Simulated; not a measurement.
## Li2H4Pt (built on the sites of a database entry of Na2H4Pt): phonon inputs changed

Wanted: the effect of changed and faulty phonon settings on Li2H4Pt (built on the sites of a database entry of Na2H4Pt).

Method: DFT PBEsol, scalar-relativistic, plane waves, PAW.

Report form: the programs' logs are mostly left out.

The structure was built from a prototype and need not be the compound's stable phase.

### 1. Starting point

Symmetry: I4/mmm, No. 139, tetragonal system. Conventional cell: a = 4.737 Å, b = 4.737 Å, c = 5.710 Å, α = 90.00°, β = 90.00°, γ = 90.00°. Nearest to Li lie 8 H at 2.20 Å. Nearest to H lie 1 Pt at 1.65 Å. Pt has 4 H at 1.65 Å nearest. Farther neighbours are not listed.

Coordinates:

```cif
data_structure
_symmetry_space_group_name_H-M 'P 1'
_symmetry_Int_Tables_number 1
_cell_length_a 4.4012
_cell_length_b 4.4012
_cell_length_c 4.4012
_cell_angle_alpha 114.884
_cell_angle_beta 114.884
_cell_angle_gamma 99.116
_cell_volume 64.06
loop_
_atom_site_label
_atom_site_type_symbol
_atom_site_fract_x
_atom_site_fract_y
_atom_site_fract_z
_atom_site_occupancy
Li1 Li 0.75000 0.25000 0.50000 1
Li2 Li 0.25000 0.75000 0.50000 1
H3 H 0.24585 0.24585 0.49170 1
H4 H 0.24585 0.75415 0.00000 1
H5 H 0.75415 0.75415 0.50830 1
H6 H 0.75415 0.24585 0.00000 1
Pt7 Pt 0.00000 0.00000 0.00000 1
```

### 2. Linear response at the zone centre

The cell comes from relaxations at this level that are not shown. The zone centre comes first: it holds the modes that light can see, as far as symmetry allows. The response to a homogeneous field gives the Born charges and the dielectric tensor, and its change with displacement the Raman tensors.

The input, input.yaml:

```yaml
crystal:
  lattice:
    - [-2.3685020354, 2.3685020354, 2.8549408054]
    - [2.3685020354, -2.3685020354, 2.8549408054]
    - [2.3685020354, 2.3685020354, -2.8549408054]
  atoms:
    - { symbol: Li, position: [0.75, 0.25, 0.5] }
    - { symbol: Li, position: [0.25, 0.75, 0.5] }
    - { symbol: H, position: [0.2458503828, 0.2458503828, 0.4917007656] }
    - { symbol: H, position: [0.2458503828, 0.7541496172, 0.0] }
    - { symbol: H, position: [0.7541496172, 0.7541496172, 0.5082992344] }
    - { symbol: H, position: [0.7541496172, 0.2458503828, 0.0] }
    - { symbol: Pt, position: [0.0, 0.0, 0.0] }
kpoints:
  mp_grid: { grid: [8, 8, 8] }
hamiltonian:
  xc: pbesol
scf:
  occupations: { method: fixed }
output:
  eigenvalues: true
phonons:
  method: dfpt
  dielectric: true
  rigid_motions: translations
  raman: true
```

On the command line:

```
$ dft run input.yaml --threads 8 --pin off --max-ram 14336MiB --backend cpu --events-out ev --progress --plain --runs-dir out
```

Run time: 96 s. Hardware: 8 threads of Arm Neoverse V2, shared host; peak memory 1.6 GiB.

Numbers from this step:

```yaml
gap_on_the_k_mesh: 1.740 eV
volume_per_atom: 9.152 Å³
sum_rule_residual_before_enforcement: 2.15e-5 eV/Å²
miss_of_the_charge_sum_rule: 0.004224 e
estimated_error_of_the_dielectric_tensor: 0.01425
estimated_error_of_the_born_charges: 0.02119 e
point_group: 4/mmm
highest_optical_mode_at_the_zone_centre_no_lo_to_term: 2081 cm⁻¹
lowest_optical_zone_centre_mode: 230.1 cm⁻¹
mean_high_frequency_dielectric_constant: 4.979
largest_born_charge_third_of_the_trace: -1.179 e
mean_static_dielectric_constant: 9.670
top_of_the_zone_centre_spectrum_with_the_field: 2081 cm⁻¹
```

Without the LO-TO term. Patterns of degenerate modes are one choice out of their space. The modes at Γ (shares of kinetic energy by element, %):

| mode | frequency (cm⁻¹) | symmetry | Li % | H % | Pt % |
| --- | --- | --- | --- | --- | --- |
| 1 | 0.0 | acoustic | 7 | 2 | 92 |
| 2 | 0.0 | acoustic | 7 | 2 | 92 |
| 3 | 0.0 | acoustic | 7 | 2 | 92 |
| 4 | 230.1 | A2u | 93 | 0 | 7 |
| 5 | 240.9 | Eu | 93 | 0 | 7 |
| 6 | 240.9 | Eu | 93 | 0 | 7 |
| 7 | 263.7 | Eg | 99 | 1 | 0 |
| 8 | 263.7 | Eg | 99 | 1 | 0 |
| 9 | 346.9 | B1g | 99 | 1 | 0 |
| 10 | 357.6 | A2g | 0 | 100 | 0 |
| 11 | 496.5 | Eg | 1 | 99 | 0 |
| 12 | 496.5 | Eg | 1 | 99 | 0 |
| 13 | 793.6 | B1u | 0 | 100 | 0 |
| 14 | 832.8 | A2u | 1 | 98 | 1 |
| 15 | 849.3 | B1g | 1 | 99 | 0 |
| 16 | 894.4 | Eu | 1 | 99 | 1 |
| 17 | 894.4 | Eu | 1 | 99 | 1 |
| 18 | 1790.9 | Eu | 0 | 99 | 1 |
| 19 | 1790.9 | Eu | 0 | 99 | 1 |
| 20 | 2068.6 | B2g | 0 | 100 | 0 |
| 21 | 2081.3 | A1g | 0 | 100 | 0 |

Displacements in mode 4 (230.1 cm⁻¹), the largest set to 1:
```
Li1  0.00  0.00  1.00
Li2  0.00  0.00  1.00
H3   0.00  0.00  0.12
H4   0.00  0.00  0.12
H5   0.00  0.00  0.12
H6   0.00  0.00  0.12
Pt7  0.00  0.00 -0.07
```

Displacements in mode 19 (1790.9 cm⁻¹), the largest set to 1:
```
Li1  0.00 -0.01  0.00
Li2  0.00 -0.01  0.00
H3   0.82  0.86  0.00
H4  -0.97  1.00  0.00
H5   0.82  0.86  0.00
H6  -0.97  1.00  0.00
Pt7  0.00 -0.02  0.00
```

Before it was imposed, the acoustic sum rule was missed by 2.1e-5 eV/Å² and the charge sum rule by 0.0042 e. Small misses are needed for a sound result but don't prove that mesh and cutoff are converged. The lowest optical mode is real, 230 cm⁻¹.

### 3. The dispersion

Stability and thermal properties need the whole zone. Linear response on a 4×4×4 q mesh gives force constants as far as a supercell of that size would, and the tensors from the zone-centre run are typed in so that the long-range dipole term is interpolated apart.

input.yaml, the sections that differ from step 2:

```yaml
phonons:
  method: dfpt
  qmesh: [4, 4, 4]
  temperatures: { t_max: 1000, t_step: 50 }
  qpath:
    path:
      - [[0.0, 0.0, 0.0], [0.0, 0.0, 0.5], [0.25, 0.25, 0.25], [0.0, 0.5, 0.0], [0.0, 0.0, 0.0], [0.5, 0.5, -0.5], [0.42206531, 0.57793469, -0.42206531]]
      - [[-0.42206531, 0.42206531, 0.42206531], [0.0, 0.0, 0.0]]
      - [[0.0, 0.0, 0.5], [-0.34413062, 0.34413062, 0.5]]
      - [[0.5, 0.5, -0.34413062], [0.5, 0.5, -0.5]]
    npoints: 10
  non_analytic_term:
    high_frequency_dielectric_tensor: [[5.0105, 0.0, 0.0], [0.0, 5.0105, 0.0], [0.0, 0.0, 4.9164]]
    born_effective_charges:
      - { species: Li, tensor: [[1.0532, 0.0, 0.0], [0.0, 1.0532, 0.0], [0.0, 0.0, 1.0209]] }
      - { species: Li, tensor: [[1.0532, 0.0, 0.0], [0.0, 1.0532, 0.0], [0.0, 0.0, 1.0209]] }
      - { species: H, tensor: [[-0.3238, -0.4365, 0.0], [-0.4365, -0.3238, 0.0], [0.0, 0.0, -0.0317]] }
      - { species: H, tensor: [[-0.3238, 0.4365, 0.0], [0.4365, -0.3238, 0.0], [0.0, 0.0, -0.0317]] }
      - { species: H, tensor: [[-0.3238, -0.4365, 0.0], [-0.4365, -0.3238, 0.0], [0.0, 0.0, -0.0317]] }
      - { species: H, tensor: [[-0.3238, 0.4365, 0.0], [0.4365, -0.3238, 0.0], [0.0, 0.0, -0.0317]] }
      - { species: Pt, tensor: [[-0.8114, 0.0, 0.0], [0.0, -0.8114, 0.0], [0.0, 0.0, -1.9152]] }
    source: "zone-centre run at this cell"
# crystal, kpoints, hamiltonian, scf, output: as in step 2
```

Run time: 5.1 min. Hardware: 8 threads; peak memory 1.6 GiB; 39 min of CPU time.

Numbers from this step:

* sum-rule residual before enforcement: 2.72e-5 eV/Å²
* lowest frequency on the path: 0 cm⁻¹
* highest frequency on the path or at a solved wavevector: 2086 cm⁻¹
* mean frequency: 718 cm⁻¹
* Debye temperature (second moment): 1798 K
* logarithmic mean frequency: 443.5 cm⁻¹
* lowest mode on the q mesh (acoustic modes at Γ apart): 26.29 cm⁻¹
* zero-point energy per atom: 133.5 meV
* heat capacity at 300 K: 14.06 J/(mol atoms K)
* vibrational entropy at 300 K: 15.94 J/(mol atoms K)
* edges of the widest gap between branches, on path and mesh: 906.3, 1725 cm⁻¹

Frequencies (cm⁻¹) solved at each irreducible wavevector; negative means imaginary. Frequencies by wavevector, by row:

| q in reciprocal lattice units | star | mode 1 | mode 2 | mode 3 | mode 4 | mode 19 | mode 20 | mode 21 |
| --- | --- | --- | --- | --- | --- | --- | --- | --- |
| 0 0 0 | 1 | 0 | 0 | 0 | 230.1 | 1791 | 2069 | 2081 |
| 0 0 0.25 | 4 | 26.5 | 62.3 | 71.6 | 216.7 | 1813 | 2075 | 2077 |
| 0 0 -0.5 | 2 | 61.7 | 87.8 | 95.5 | 97 | 1781 | 2069 | 2085 |
| 0 0.25 0 | 8 | 26.3 | 46.6 | 68 | 247.5 | 1826 | 2072 | 2079 |
| 0 0.25 0.25 | 16 | 60 | 70.9 | 93 | 219 | 1810 | 2072 | 2081 |
| 0 -0.5 0 | 4 | 36.5 | 65.2 | 95.6 | 253.1 | 1831 | 2076 | 2076 |
| 0 -0.5 0.25 | 8 | 63.4 | 68.8 | 79.1 | 239.6 | 1785 | 2076 | 2076 |
| 0.25 0.25 0.25 | 2 | 70.4 | 90.6 | 90.6 | 232.2 | 1778 | 2068 | 2085 |
| 0.25 0.25 -0.25 | 2 | 33.8 | 33.8 | 77.5 | 241.8 | 1788 | 2067 | 2083 |
| 0.25 -0.5 -0.5 | 8 | 45.2 | 69.2 | 83.6 | 237.1 | 1811 | 2071 | 2080 |
| 0.25 -0.25 0.25 | 4 | 41.6 | 42.4 | 92.7 | 217.5 | 1842 | 2076 | 2076 |
| 0.25 -0.25 -0.5 | 4 | 72.2 | 74.8 | 78.4 | 131.4 | 1786 | 2076 | 2077 |
| -0.5 -0.5 -0.5 | 1 | 52.9 | 52.9 | 95 | 174.9 | 1784 | 2066 | 2085 |

Symmetry leaves 13 wavevectors to solve. The lowest mode among them, the acoustic zeros apart, lies at q = (0, 0.25, 0) and is real, 26.3 cm⁻¹.

### 4. Test: finite displacements in the unit cell alone

The change under test: finite displacements in the unit cell alone. Against the base run the input also has no typed dielectric and Born tensors and a cap on SCF iterations.

input.yaml, the sections that differ from step 3:

```yaml
scf:
  occupations: { method: fixed }
  max_iter: 90
phonons:
  method: fd
# crystal, kpoints, hamiltonian, output: as in step 3
```

It took 0.02 s on 8 threads; peak memory 0.031 GiB.

The input was rejected at the start.

The program's message: “Error: invalid value for `phonons.supercell`: required by the finite-displacement method on a deck with neither qmesh nor qpoints — the diagonal repeat sets the real-space truncation of the force cons …”

The fault put into the input: finite displacements without a supercell.

### 5. Test: Fermi-Dirac smearing 0.25 eV

The change under test: Fermi-Dirac smearing 0.25 eV. Smearing changes how the states near the Fermi level or the gap screen a displacement. Against the base run the input also has a 2×2×2 q mesh and no typed dielectric and Born tensors.

input.yaml, the sections that differ from step 4:

```yaml
scf:
  occupations: { method: fermi_dirac, width: 0.25 }
phonons:
  method: dfpt
  qmesh: [2, 2, 2]
  temperatures: { t_max: 1000, t_step: 50 }
  qpath:
    path:
      - [[0.0, 0.0, 0.0], [0.0, 0.0, 0.5], [0.25, 0.25, 0.25], [0.0, 0.5, 0.0], [0.0, 0.0, 0.0], [0.5, 0.5, -0.5], [0.42206531, 0.57793469, -0.42206531]]
      - [[-0.42206531, 0.42206531, 0.42206531], [0.0, 0.0, 0.0]]
      - [[0.0, 0.0, 0.5], [-0.34413062, 0.34413062, 0.5]]
      - [[0.5, 0.5, -0.34413062], [0.5, 0.5, -0.5]]
    npoints: 10
# crystal, kpoints, hamiltonian, output: as in step 4
```

It took 65 s on 8 threads; peak memory 1.2 GiB.

This step gave:

```yaml
sum_rule_residual_before_enforcement: 8.88e-5 eV/Å²
miss_of_the_charge_sum_rule: 0.002215 e
estimated_error_of_the_dielectric_tensor: 0.01368
estimated_error_of_the_born_charges: 0.02076 e
highest_frequency_on_the_path_or_at_a_solved_wavevector: 2088 cm⁻¹
mean_frequency: 717.4 cm⁻¹
debye_temperature_second_moment: 1796 K
logarithmic_mean_frequency: 445.2 cm⁻¹
highest_optical_mode_at_the_zone_centre_no_lo_to_term: 2079 cm⁻¹
lowest_optical_zone_centre_mode: 230.2 cm⁻¹
mean_high_frequency_dielectric_constant: 4.974
top_of_the_zone_centre_spectrum_with_the_field: 2079 cm⁻¹
lowest_mode_on_the_q_mesh_acoustic_modes_at_gamma_apart: 36.46 cm⁻¹
zero_point_energy_per_atom: 133.4 meV
vibrational_entropy_at_300_k: 15.84 J/(mol atoms K)
edges_of_the_widest_gap_between_branches_on_path_and_mesh: 904.9, 1725 cm⁻¹
```

Frequencies (cm⁻¹) solved at each irreducible wavevector; negative means imaginary. Frequencies by wavevector, by row:

| q in reciprocal lattice units | star | mode 1 | mode 2 | mode 3 | mode 4 | mode 19 | mode 20 | mode 21 |
| --- | --- | --- | --- | --- | --- | --- | --- | --- |
| 0 0 0 | 1 | 0 | 0 | 0 | 230.2 | 1790 | 2068 | 2079 |
| 0 0 -0.5 | 2 | 61.5 | 87.8 | 95.3 | 96.9 | 1781 | 2068 | 2084 |
| 0 -0.5 0 | 4 | 36.5 | 65 | 95.5 | 253.3 | 1830 | 2074 | 2075 |
| -0.5 -0.5 -0.5 | 1 | 52.7 | 52.7 | 94.8 | 175.1 | 1784 | 2066 | 2083 |

Without the LO-TO term. Patterns of degenerate modes are one choice out of their space. Modes at Γ, with each element's share of the kinetic energy:

| mode | frequency (cm⁻¹) | symmetry | Li % | H % | Pt % |
| --- | --- | --- | --- | --- | --- |
| 1 | 0.0 | acoustic | 7 | 2 | 92 |
| 2 | 0.0 | acoustic | 7 | 2 | 92 |
| 3 | 0.0 | acoustic | 7 | 2 | 92 |
| 4 | 230.2 | A2u | 93 | 0 | 7 |
| 5 | 241.1 | Eu | 93 | 0 | 7 |
| 6 | 241.1 | Eu | 93 | 0 | 7 |
| 7 | 263.8 | Eg | 99 | 1 | 0 |
| 8 | 263.8 | Eg | 99 | 1 | 0 |
| 9 | 346.9 | B1g | 99 | 1 | 0 |
| 10 | 357.9 | A2g | 0 | 100 | 0 |
| 11 | 495.7 | Eg | 1 | 99 | 0 |
| 12 | 495.7 | Eg | 1 | 99 | 0 |
| 13 | 790.2 | B1u | 0 | 100 | 0 |
| 14 | 829.5 | A2u | 1 | 98 | 1 |
| 15 | 847.8 | B1g | 1 | 99 | 0 |
| 16 | 893.1 | Eu | 1 | 99 | 1 |
| 17 | 893.1 | Eu | 1 | 99 | 1 |
| 18 | 1790.3 | Eu | 0 | 99 | 1 |
| 19 | 1790.3 | Eu | 0 | 99 | 1 |
| 20 | 2067.8 | B2g | 0 | 100 | 0 |
| 21 | 2079.0 | A1g | 0 | 100 | 0 |

With Fermi-Dirac smearing 0.25 eV the modes at Γ move by up to 3.4 cm⁻¹.

### 6. Summary of results

```yaml
highest_optical_mode_at_the_zone_centre_no_lo_to_term_base: 2081 cm⁻¹
lowest_optical_zone_centre_mode_base: 230 cm⁻¹
highest_optical_mode_at_the_zone_centre_no_lo_to_term_fermi_dirac_smearing_0p25_ev: 2079 cm⁻¹
lowest_optical_zone_centre_mode_fermi_dirac_smearing_0p25_ev: 230 cm⁻¹
```

In words: With finite displacements in the unit cell alone the run was refused at the start: finite displacements without a supercell. With Fermi-Dirac smearing 0.25 eV the modes at Γ move by up to 3.4 cm⁻¹. The program warns that the interpolation holds no quadrupole term, so branches close to Γ can be off in this crystal. Spin-orbit coupling is left out, which can matter for the heavy elements here. The starting cell was built on a prototype and not taken from a measurement, so the phase need not exist. These are harmonic frequencies at zero temperature: anharmonic shifts, linewidths and thermal expansion are left out.

[Logs are printed without paths, hosts, clocks, repeated set-up lines and the standing remarks that a program may print on its own settings, such as how far it seeks lower states.]

[Hosts, paths, dates, database ids (printed as entryN), source tags and the programs' standing remarks are cut or masked in the printed files.]
